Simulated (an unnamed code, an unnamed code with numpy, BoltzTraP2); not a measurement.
# K3SeI (invented, antiperovskite type): Seebeck coefficient, 300 K against p-type doping, fitted and tested on a withheld row

System: K3SeI (invented, antiperovskite type), 1 I, 1 Se and 3 K in the cell, space group Pm-3m. Cell as run: a = 6.237, b = 6.237, c = 6.237 Å, angles 90.0, 90.0, 90.0°, 5 atoms. From the study “Band extrema and thermoelectric coefficients of K3SeI (invented, antiperovskite type)”.

Method: DFT PBE, scalar-relativistic, plane waves, PAW (unnamed code). Settings shared by all rows: cutoff 420 eV. The valence top is 3-fold degenerate, so holes have several branches whose masses depend on direction. Spin–orbit coupling, left out here, would split a branch off, which lowers the hole density of states and the p-type Seebeck coefficient. Semilocal functionals usually give gaps that are too small, and light masses that are too light along with them. Spin–orbit coupling is left out, which can shift and split bands of the heavier elements. The structure was built on a prototype and is not known to exist; its stability against other structures was not tested.

Boltzmann transport in rigid bands with a constant relaxation time, without phonon drag. Mean of the diagonal.

Computed values, one withheld:

| p-type doping (cm⁻³) | Seebeck coefficient, 300 K (μV/K) |
| --- | --- |
| 1.000e17 | 915.8 |
| 1.000e18 | 717.4 |
| 3.000e18 | 622.8 |
| 1.000e19 | ? |
| 3.000e19 | 425.4 |
| 1.000e20 | 324.5 |
| 3.000e20 | 237.5 |
| 1.000e21 | 155.3 |

**Question.** Choose a law, fit it, and give the withheld Seebeck coefficient, 300 K (p-type doping = 1.000e19 cm⁻³).

**Law.** For a non-degenerate semiconductor the Seebeck coefficient moves by (k/e) ln 10 = 198 μV/K for each decade of carriers, a straight line in log10 n. Only rows with |S| over 200 μV/K (a picked bound, near the onset of degeneracy) and past any maximum of |S| are used. In symbols, S = c0 + c1 log10 n, with Seebeck coefficient, 300 K in μV/K.

**Fit.** Least squares on 6 rows: the means are 18.9052 for log10 n and 540.567 for the value; the sums about the means are Sxx = 8.62863 and Sxy = -1688.94. So c1 = Sxy/Sxx = -195.737 and c0 = 540.567 − c1 × 18.9052 = 4241.

```csv
p-type doping (cm⁻³),log10 n,computed,fit,computed − fit
1.000e17,17,915.8,913.47,2.33
1.000e18,18,717.4,717.73,-0.33
3.000e18,18.477,622.8,624.37,-1.57
3.000e19,19.477,425.4,428.63,-3.23
1.000e20,20,324.5,326.26,-1.76
3.000e20,20.477,237.5,232.89,4.61
```

The slope is -196 μV/K a decade, 99 % of the non-degenerate 198.

**Prediction.** At p-type doping = 1.000e19 cm⁻³, log10 n = 19, so the law predicts 522.00 μV/K. The computed value is 519.3 μV/K, 2.70 below the prediction (0.5 % of it). The row lies between fitted rows, so this is an interpolation. The miss is about equal to the rms residual of the fit, 2.67.

Measured cost of this study's runs, whether or not they are used above (unnamed code, PBE, K3SeI, 5 atoms, cutoff 420 eV), all on 4 threads of Arm Neoverse V2, shared host:

| run | k-mesh | dense mesh | runs | wall time |
| --- | --- | --- | --- | --- |
| SCF | 4×4×4 | – | 1 | 1.4 s |
| cell relaxation | 4×4×4 | – | 1 | 9.5 s |
| cell relaxation | 6×6×6 | – | 2 | 5 to 5.7 s each |
| SCF, dense-mesh levels and bands, from a saved state | 6×6×6 | 8×8×8 | 1 | 7.7 s |
| SCF and states at listed k-points, from a saved state | 6×6×6 | – | 1 | 12 s |

[Launcher and loader lines and one remark on files are left out of these logs.]

[Logs are printed without paths, hosts, clocks, repeated set-up lines and the standing remarks that a program may print on its own settings, such as how far it seeks lower states.]

[Hosts, paths, dates, database ids (printed as entryN), source tags and the programs' standing remarks are cut or masked in the printed files.]
